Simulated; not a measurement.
MgO (Fm-3m):V_O-V_O (F2 centre) (0), core-level shifts. The cell holds 62 atoms: 32 Mg and 30 O. Cell: a = 8.507 Å, b = 8.507 Å, c = 8.507 Å, α = 90.0°, β = 90.0°, γ = 90.0°. It derives from MgO (space group Fm-3m). Nearest the centre at fractional (0.250, 0.375, 0.375): Mg18 at 1.52 Å, Mg11 at 1.54 Å, O51 at 2.61 Å, O20 at 2.61 Å, O44 at 2.61 Å, O13 at 2.61 Å, Mg55 at 2.62 Å, Mg32 at 2.62 Å. The calculation used plane-wave PAW DFT, PBE; core-level binding energies by total-energy differences with a full core hole, atom by atom, with cutoff 420 eV, 1×1×1 k-mesh, smearing width 0.01 eV, host energy dense -1247.07 eV/atom, host miss at planned k 0.00927603 eV/atom, planned k 1x1x1 Gamma-centred, labelled O_a: 36, Mg_b: 40, Mg_c: 17, O_d: 50, Mg_e: 54, O_f: 22, Mg_g: 26, PAW set soft 2, cell from the host's, relaxed in a run of its own. The shift of Mg 1s on Mg18, 1.5 Å from the centre is -0.53 eV and the shift of Mg 1s on Mg27, 3.4 Å from the centre is -0.38 eV. The shift of Mg 1s on Mg55, 2.6 Å from the centre is -0.33 eV. The shift of O 1s on O51, 2.6 Å from the centre is -0.10 eV. It took 1 run, 96 s in all on 4 threads of Arm Neoverse V1, shared host (the runs of this entry). The largest shift is -0.53 eV, on Mg18: a lower binding energy, as for an atom that has gained charge or whose hole is screened by the defect's electrons. Total-energy differences hold the final-state screening. The far atom is only some ångströms off, so it stands for the bulk roughly; holes see their images. One k-point samples the zone, so gaps and level spacings can miss the band edges. Limits: sampling at the zone centre alone can move energies of charged and open-shell states by tenths of an eV or more in cells of this size; the images are only 8.5 Å apart; PBE makes the gap too small and tends to spread out bound carriers.

[Hosts, paths, dates, database ids (printed as entryN), source tags and the programs' standing remarks are cut or masked in the printed files.]
